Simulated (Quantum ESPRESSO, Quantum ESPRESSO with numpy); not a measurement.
# Strain and the band edges of Ba2SeS (invented, started as alpha-NaFeO2)

Wanted: volume and shear deformation potentials of Ba2SeS (invented, started as alpha-NaFeO2), with elastic constants from the same runs. The cell was relaxed beforehand at this level; its volume lies 1.0 % over that of the starting entry.

Program: Quantum ESPRESSO 7.5. Level of theory: DFT PBE, scalar-relativistic, plane waves, SG15 norm-conserving pseudopotentials. Results are calculated unless marked as measured.

Report form: the programs' logs are mostly left out.

### 1. Set-up

The structure is trigonal, space group R-3m (No. 166). Conventional cell: a = 4.624 Å, b = 4.624 Å, c = 22.669 Å, α = 90.00°, β = 90.00°, γ = 120.00°. S has 6 Ba at 3.23 Å nearest. Nearest to Se lie 6 Ba at 3.31 Å. Nearest to Ba lie 3 S at 3.23 Å and 3 Se at 3.31 Å. Farther neighbours and most contacts between anions are not listed.

### 2. Ground state

The self-consistent density of the unstrained cell, on which its band runs build.

scf.in

```
&control
   calculation = 'scf'
   prefix = 'x'
   outdir = './tmp'
   pseudo_dir = './pseudo'
   tprnfor = .true.
   tstress = .true.
/
&system
   ibrav = 0
   nat = 4
   ntyp = 3
   ecutwfc = 60.0
   occupations = 'fixed'
   nbnd = 18
/
&electrons
   conv_thr = 1.0d-12
   mixing_beta = 0.7
   electron_maxstep = 100
/
ATOMIC_SPECIES
 S      32.0600  S.upf
 Se     78.9710  Se.upf
 Ba    137.3270  Ba.upf
CELL_PARAMETERS angstrom
     2.311898131    1.334775008    7.556345925
    -2.311898131    1.334775008    7.556345925
     0.000000000   -2.669550017    7.556345925
ATOMIC_POSITIONS crystal
 S      0.000000000   0.000000000   0.000000000
 Se     0.500000000   0.500000000   0.500000000
 Ba     0.252774917   0.252774917   0.252774917
 Ba     0.747225083   0.747225083   0.747225083
K_POINTS automatic
 6 6 6 0 0 0
```

On the command line:

```console
OMP_NUM_THREADS=1 mpirun -n 4 pw.x -nk 4 -in scf.in > scf.out
```

The job ended after 62 s (4 MPI ranks of AMD EPYC 9R14 (Zen 4), shared host; peak memory 0.18 GiB).

Numbers from this step:

| Property | Result |
| --- | --- |
| free energy | -1944.3469 eV |
| energy per atom | -486.0867 eV |
| volume per atom | 34.98 Å³ |
| pressure | 0.001333 GPa |
| gap on the ground-state mesh | 2.076 eV |

At this level the gap is 2.08 eV on the k-mesh of the self-consistent run, which can miss the band edges.

### 3. Curvature at the band edges

The curvature is taken from levels at small steps around each extremum, in 13 directions and at two step lengths.

bands.in

```
&control
  verbosity = 'high'
   calculation = 'bands'
   prefix = 'x'
   outdir = './tmp'
   pseudo_dir = './pseudo'
/
&system
  nbnd = 26
   ibrav = 0
   nat = 4
   ntyp = 3
   ecutwfc = 60.0
   occupations = 'fixed'
/
&electrons
  diago_full_acc = .true.
  diago_thr_init = 1.0d-9
   conv_thr = 1.0d-12
   mixing_beta = 0.7
   electron_maxstep = 100
/
ATOMIC_SPECIES
 S      32.0600  S.upf
 Se     78.9710  Se.upf
 Ba    137.3270  Ba.upf
CELL_PARAMETERS angstrom
     2.311898131    1.334775008    7.556345925
    -2.311898131    1.334775008    7.556345925
     0.000000000   -2.669550017    7.556345925
ATOMIC_POSITIONS crystal
 S      0.000000000   0.000000000   0.000000000
 Se     0.500000000   0.500000000   0.500000000
 Ba     0.252774917   0.252774917   0.252774917
 Ba     0.747225083   0.747225083   0.747225083
K_POINTS crystal
 159
   0.000000000 -0.500000000 -0.500000000 1
   0.014718001 -0.514718001 -0.500000000 1
   0.008497442 -0.491502558 -0.516994883 1
   0.048105192 -0.451894808 -0.451894808 1
   0.016415797 -0.504398599 -0.512017197 1
   0.004398599 -0.516415797 -0.487982803 1
   0.044422706 -0.476391690 -0.465984492 1
  -0.023608310 -0.544422706 -0.534015508 1
      [... 151 more points cut here ...]
```

On the command line:

```console
OMP_NUM_THREADS=1 mpirun -n 4 pw.x -nk 4 -in bands.in > bands.out
```

Run time: 5.4 min. Hardware: 4 MPI ranks; peak memory 0.12 GiB; 21 min of CPU time.

Numbers from this step:

- gap: 2.076 eV
- least direct gap at the extrema: 2.255 eV

Principal masses from central differences at 0.008 and 0.03 1/Å; none where several bands meet, where no mass tensor could be fitted or where the gap at the point is too small for a parabola; 0.04 and 0.08 1/Å away from Γ, extrapolated to zero step, since the plane-wave count jumps with k. Band extrema:

```
      band  point  k1    k2    k3  valleys in the zone  degeneracy  E - E_VBM (eV)  direct gap there (eV)  m1 (m_e)  m2 (m_e)  m3 (m_e)  DOS mass of one valley (m_e)  conductivity mass (m_e)  non-parabolicity (1/eV)
conduction      F   0  -0.5  -0.5                    3           1           2.076                  2.255     0.325     0.329      1.31                         0.519                    0.436                        -
   valence      Γ   0     0     0                    1           2               0                  3.241         -         -         -                             -                        -                        -
   valence      F   0  -0.5  -0.5                    3           1         -0.1782                  2.255      0.36     0.851        12                          1.54                    0.744                        -
```

The refined gap is 2.076 eV, within a few meV of the value on the ground-state mesh. Spin–orbit coupling is left out, and with these heavy atoms it can move the edges and change the masses.

### 4. Ground state of the strained cell: uniform, +1 %

Uniform scaling of the cell gives the volume potentials and the stiffness against it.

The cell differs from the one that the last finished run ended in (a 8.014 → 8.094 Å, b 8.014 → 8.094 Å, c 8.014 → 8.094 Å).

relax.in

```
&control
   calculation = 'relax'
   prefix = 'x'
   outdir = './tmp'
   pseudo_dir = './pseudo'
   tprnfor = .true.
   tstress = .true.
   forc_conv_thr = 1.5d-04
   etot_conv_thr = 1.0d-06
   nstep = 40
/
&system
   ibrav = 0
   nat = 4
   ntyp = 3
   ecutwfc = 60.0
   occupations = 'fixed'
   nbnd = 18
/
&electrons
   conv_thr = 1.0d-10
   mixing_beta = 0.7
   electron_maxstep = 100
/
&ions
/
ATOMIC_SPECIES
 S      32.0600  S.upf
 Se     78.9710  Se.upf
 Ba    137.3270  Ba.upf
CELL_PARAMETERS angstrom
     2.335017112    1.348122758    7.631909384
    -2.335017112    1.348122758    7.631909384
     0.000000000   -2.696245517    7.631909384
ATOMIC_POSITIONS crystal
 S      0.000000000   0.000000000   0.000000000
 Se     0.500000000   0.500000000   0.500000000
 Ba     0.252774917   0.252774917   0.252774917
 Ba     0.747225083   0.747225083   0.747225083
K_POINTS automatic
 6 6 6 0 0 0
```

On the command line:

```console
OMP_NUM_THREADS=1 mpirun -n 4 pw.x -nk 4 -in relax.in > relax.out
```

Wall time 1.9 min (4 MPI ranks); peak memory 0.18 GiB.

Hardly anything moved in the relaxation; the energy changed by under 0.2 meV an atom.

### 5. Strained cell: uniform, +1 %

The levels at the band extrema in this cell.

bands.in

```
&control
  verbosity = 'high'
   calculation = 'bands'
   prefix = 'x'
   outdir = './tmp'
   pseudo_dir = './pseudo'
/
&system
  nbnd = 24
   ibrav = 0
   nat = 4
   ntyp = 3
   ecutwfc = 60.0
   occupations = 'fixed'
/
&electrons
  diago_full_acc = .true.
  diago_thr_init = 1.0d-9
   conv_thr = 1.0d-10
   mixing_beta = 0.7
   electron_maxstep = 100
/
ATOMIC_SPECIES
 S      32.0600  S.upf
 Se     78.9710  Se.upf
 Ba    137.3270  Ba.upf
CELL_PARAMETERS angstrom
     2.335017112    1.348122758    7.631909384
    -2.335017112    1.348122758    7.631909384
     0.000000000   -2.696245517    7.631909384
ATOMIC_POSITIONS crystal
 S      0.000000000   0.000000000   0.000000000
 Se     0.500000000   0.500000000   0.500000000
 Ba     0.252744274   0.252744274   0.252744274
 Ba     0.747255726   0.747255726   0.747255726
K_POINTS crystal
 4
   0.000000000  0.500000000  0.500000000 1
   0.500000000  0.000000000  0.500000000 1
   0.500000000  0.500000000  0.000000000 1
   0.000000000  0.000000000  0.000000000 1
```

On the command line:

```console
OMP_NUM_THREADS=1 mpirun -n 4 pw.x -nk 4 -in bands.in > bands.out
```

Wall time 8.2 s (4 MPI ranks); peak memory 0.18 GiB.

From the highest filled level of the list; bands 1 to 16 are filled. Levels at the listed points:

```
 k1   k2   k3  band 14 (eV)  band 15 (eV)  band 16 (eV)  band 17 (eV)  band 18 (eV)  band 19 (eV)
  0  0.5  0.5       -0.6664       -0.2214       -0.1893         2.118         5.071         5.276
0.5    0  0.5       -0.6664       -0.2214       -0.1893         2.118         5.071         5.276
0.5  0.5    0       -0.6664       -0.2214       -0.1893         2.118         5.071         5.276
  0    0    0       -0.0472             0             0         3.106         3.723         3.723
```

### 6. Ground state of the strained cell: uniform, -1 %

The opposite sign, so that central differences cancel the even orders.

The cell differs from the one that the last finished run ended in (a 8.094 → 7.934 Å, b 8.094 → 7.934 Å, c 8.094 → 7.934 Å).

relax.in: that of step 4 with these lines changed.

```diff
@@ -31,5 +31,5 @@
 CELL_PARAMETERS angstrom
-     2.335017112    1.348122758    7.631909384
-    -2.335017112    1.348122758    7.631909384
-     0.000000000   -2.696245517    7.631909384
+     2.288779150    1.321427258    7.480782466
+    -2.288779150    1.321427258    7.480782466
+     0.000000000   -2.642854517    7.480782466
 ATOMIC_POSITIONS crystal
```

On the command line:

```console
OMP_NUM_THREADS=1 mpirun -n 4 pw.x -nk 4 -in relax.in > relax.out
```

Wall time 1.9 min (4 MPI ranks); peak memory 0.18 GiB.

Hardly anything moved in the relaxation; the energy changed by under 0.2 meV an atom.

### 7. Strained cell: uniform, -1 %

bands.in: that of step 5 with these lines changed.

```diff
@@ -27,5 +27,5 @@
 CELL_PARAMETERS angstrom
-     2.335017112    1.348122758    7.631909384
-    -2.335017112    1.348122758    7.631909384
-     0.000000000   -2.696245517    7.631909384
+     2.288779150    1.321427258    7.480782466
+    -2.288779150    1.321427258    7.480782466
+     0.000000000   -2.642854517    7.480782466
 ATOMIC_POSITIONS crystal
@@ -33,4 +33,4 @@
  Se     0.500000000   0.500000000   0.500000000
- Ba     0.252744274   0.252744274   0.252744274
- Ba     0.747255726   0.747255726   0.747255726
+ Ba     0.252807695   0.252807695   0.252807695
+ Ba     0.747192305   0.747192305   0.747192305
 K_POINTS crystal
```

On the command line:

```console
OMP_NUM_THREADS=1 mpirun -n 4 pw.x -nk 4 -in bands.in > bands.out
```

The job ended after 8.6 s (4 MPI ranks; peak memory 0.18 GiB; 33 s of CPU time).

From the highest filled level of the list; bands 1 to 16 are filled. Levels at the listed points:

```
 k1   k2   k3  band 14 (eV)  band 15 (eV)  band 16 (eV)  band 17 (eV)  band 18 (eV)  band 19 (eV)
  0  0.5  0.5       -0.6141       -0.1967       -0.1649          2.03         5.218         5.483
0.5    0  0.5       -0.6141       -0.1967       -0.1649          2.03         5.218         5.483
0.5  0.5    0       -0.6141       -0.1967       -0.1649          2.03         5.218         5.483
  0    0    0       -0.0495             0             0         3.381          3.74          3.74
```

### 8. Ground state of the strained cell: along z, +1 %

A stretch along z gives the potentials and stresses for that axis.

The cell differs from the one that the last finished run ended in (a 7.934 → 8.085 Å, b 7.934 → 8.085 Å, c 7.934 → 8.085 Å, α 33.5 → 33.2°, β 33.5 → 33.2°, γ 33.5 → 33.2°).

relax.in: that of step 6 with these lines changed.

```diff
@@ -31,5 +31,5 @@
 CELL_PARAMETERS angstrom
-     2.288779150    1.321427258    7.480782466
-    -2.288779150    1.321427258    7.480782466
-     0.000000000   -2.642854517    7.480782466
+     2.311898131    1.334775008    7.631909384
+    -2.311898131    1.334775008    7.631909384
+     0.000000000   -2.669550017    7.631909384
 ATOMIC_POSITIONS crystal
```

On the command line:

```console
OMP_NUM_THREADS=1 mpirun -n 4 pw.x -nk 4 -in relax.in > relax.out
```

Run time: 1.8 min. Hardware: 4 MPI ranks; peak memory 0.18 GiB; 7.2 min of CPU time.

No atom moved by 0.005 Å in the relaxation.

### 9. Strained cell: along z, +1 %

bands.in: that of step 7 with these lines changed.

```diff
@@ -27,5 +27,5 @@
 CELL_PARAMETERS angstrom
-     2.288779150    1.321427258    7.480782466
-    -2.288779150    1.321427258    7.480782466
-     0.000000000   -2.642854517    7.480782466
+     2.311898131    1.334775008    7.631909384
+    -2.311898131    1.334775008    7.631909384
+     0.000000000   -2.669550017    7.631909384
 ATOMIC_POSITIONS crystal
@@ -33,4 +33,4 @@
  Se     0.500000000   0.500000000   0.500000000
- Ba     0.252807695   0.252807695   0.252807695
- Ba     0.747192305   0.747192305   0.747192305
+ Ba     0.252753350   0.252753350   0.252753350
+ Ba     0.747246650   0.747246650   0.747246650
 K_POINTS crystal
```

On the command line:

```console
OMP_NUM_THREADS=1 mpirun -n 4 pw.x -nk 4 -in bands.in > bands.out
```

Elapsed: 9.6 s, on 4 MPI ranks; peak memory 0.18 GiB; 37 s of CPU time.

From the highest filled level of the list; bands 1 to 16 are filled. Levels at the listed points:

```
 k1   k2   k3  band 14 (eV)  band 15 (eV)  band 16 (eV)  band 17 (eV)  band 18 (eV)  band 19 (eV)
  0  0.5  0.5       -0.6632        -0.235       -0.1818         2.079          5.11         5.332
0.5    0  0.5       -0.6632        -0.235       -0.1818         2.079          5.11         5.332
0.5  0.5    0       -0.6632        -0.235       -0.1818         2.079          5.11         5.332
  0    0    0       -0.0759             0             0          3.18         3.678         3.743
```

### 10. Ground state of the strained cell: along z, -1 %

The cell differs from the one that the last finished run ended in (a 8.085 → 7.943 Å, b 8.085 → 7.943 Å, c 8.085 → 7.943 Å, α 33.2 → 33.8°, β 33.2 → 33.8°, γ 33.2 → 33.8°).

relax.in: that of step 8 with these lines changed.

```diff
@@ -31,5 +31,5 @@
 CELL_PARAMETERS angstrom
-     2.311898131    1.334775008    7.631909384
-    -2.311898131    1.334775008    7.631909384
-     0.000000000   -2.669550017    7.631909384
+     2.311898131    1.334775008    7.480782466
+    -2.311898131    1.334775008    7.480782466
+     0.000000000   -2.669550017    7.480782466
 ATOMIC_POSITIONS crystal
```

On the command line:

```console
OMP_NUM_THREADS=1 mpirun -n 4 pw.x -nk 4 -in relax.in > relax.out
```

Run time: 1.8 min. Hardware: 4 MPI ranks; peak memory 0.18 GiB; 7.3 min of CPU time.

No atom moved by 0.005 Å in the relaxation.

### 11. Strained cell: along z, -1 %

bands.in: that of step 9 with these lines changed.

```diff
@@ -27,5 +27,5 @@
 CELL_PARAMETERS angstrom
-     2.311898131    1.334775008    7.631909384
-    -2.311898131    1.334775008    7.631909384
-     0.000000000   -2.669550017    7.631909384
+     2.311898131    1.334775008    7.480782466
+    -2.311898131    1.334775008    7.480782466
+     0.000000000   -2.669550017    7.480782466
 ATOMIC_POSITIONS crystal
@@ -33,4 +33,4 @@
  Se     0.500000000   0.500000000   0.500000000
- Ba     0.252753350   0.252753350   0.252753350
- Ba     0.747246650   0.747246650   0.747246650
+ Ba     0.252796798   0.252796798   0.252796798
+ Ba     0.747203202   0.747203202   0.747203202
 K_POINTS crystal
```

On the command line:

```console
OMP_NUM_THREADS=1 mpirun -n 4 pw.x -nk 4 -in bands.in > bands.out
```

Elapsed: 8.6 s, on 4 MPI ranks; peak memory 0.18 GiB; 33 s of CPU time.

From the highest filled level of the list; bands 1 to 16 are filled. Levels at the listed points:

```
 k1   k2   k3  band 14 (eV)  band 15 (eV)  band 16 (eV)  band 17 (eV)  band 18 (eV)  band 19 (eV)
  0  0.5  0.5       -0.6236       -0.1857       -0.1748         2.072          5.18         5.413
0.5    0  0.5       -0.6236       -0.1857       -0.1748         2.072          5.18         5.413
0.5  0.5    0       -0.6236       -0.1857       -0.1748         2.072          5.18         5.413
  0    0    0       -0.0212             0             0         3.296         3.719         3.719
```

### 12. Deformation potentials

Levels of different cells share no zero. Differences between bands need none; single edges are taken against the potential at the nuclei and a deep semicore band.

This step: DFT PBE, scalar-relativistic, plane waves, SG15 norm-conserving pseudopotentials (Quantum ESPRESSO with numpy post-processing).

This step gave:

```yaml
modulus_for_uniform_scaling_voigt: 38.8 GPa
conduction_volume_potential: 4.944 eV, from the deepest semicore band
valence_volume_potential: 3.48 eV, from the deepest semicore band
bulk_modulus: 38.8 GPa
volume_deformation_potential_of_the_gap: 1.464 eV, dE_gap/dlnV
pressure_coefficient_of_the_gap: -37.7 meV/GPa
```

Central differences at +-0.01; hydro per unit volume strain; mean over a degenerate set; potential at the nuclei: smooth potential under a Gaussian of 0.2 Å, mean over atoms; neither reference gives absolute potentials; axial rows are left out, since a level close to the edge can cross it under strain. Deformation, by row:

```
strain        band  point  kx (Å⁻¹)  ky (Å⁻¹)  kz (Å⁻¹)  dE/d(strain), from the electrostatic potential at the nuclei (eV)  the same from the deepest semicore band (eV)  lowest branch less the mean (eV)  highest branch less the mean (eV)
 hydro  conduction      F     0.679     0.392    -0.277                                                              3.706                                         4.944                                 -                                  -
 hydro     valence      Γ         0         0         0                                                              2.242                                          3.48                                 0                                  0
```

One per cent more volume, by uniform scaling, moves the gap of 2.08 eV by +15 meV.

### 13. Ground state of the strained cell: along x, +1 %

A run of this session that gave no result, listed at the end.

This step: DFT PBE, scalar-relativistic, plane waves, SG15 norm-conserving pseudopotentials (Quantum ESPRESSO 7.5).

The cell differs from the one that the last finished run ended in (a 7.943 → 8.021 Å, b 7.943 → 8.021 Å, c 7.943 → 8.014 Å, α 33.8 → 33.6°, β 33.8 → 33.6°).

relax.in: that of step 10 with these lines changed.

```diff
@@ -31,5 +31,5 @@
 CELL_PARAMETERS angstrom
-     2.311898131    1.334775008    7.480782466
-    -2.311898131    1.334775008    7.480782466
-     0.000000000   -2.669550017    7.480782466
+     2.335017112    1.334775008    7.556345925
+    -2.335017112    1.334775008    7.556345925
+     0.000000000   -2.669550017    7.556345925
 ATOMIC_POSITIONS crystal
```

On the command line:

```console
OMP_NUM_THREADS=1 mpirun -n 4 pw.x -nk 4 -in relax.in > relax.out
```

Elapsed: 3.8 min, on 4 MPI ranks; peak memory 0.18 GiB.

The run was cut off at the time limit before the relaxation met all its tests.

### 14. Summary of results

```json
{
  "modulus for uniform scaling (Voigt)": "38.8 GPa",
  "conduction volume potential": "4.944 eV, from the deepest semicore band",
  "valence volume potential": "3.48 eV, from the deepest semicore band",
  "bulk modulus": "38.8 GPa",
  "volume deformation potential of the gap": "1.464 eV, dE_gap/dlnV",
  "pressure coefficient of the gap": "-37.7 meV/GPa"
}
```

In words: The gap changes by 1.46 eV per unit of uniform volume strain, and by -38 meV per GPa of hydrostatic pressure. Uniform shrinking of the cell narrows the gap. Differences between bands need no reference. Shifts of a single edge depend on the reference, and neither one used here is absolute. Spin–orbit coupling is left out, which can shift and split bands of the heavier elements. The structure was built on a prototype and is not known to exist; its stability against other structures was not tested.

[Launcher and loader lines and one remark on files are left out of these logs.]

[Logs are printed without paths, hosts, clocks, repeated set-up lines and the standing remarks that a program may print on its own settings, such as how far it seeks lower states.]

[Hosts, paths, dates, database ids (printed as entryN), source tags and the programs' standing remarks are cut or masked in the printed files.]
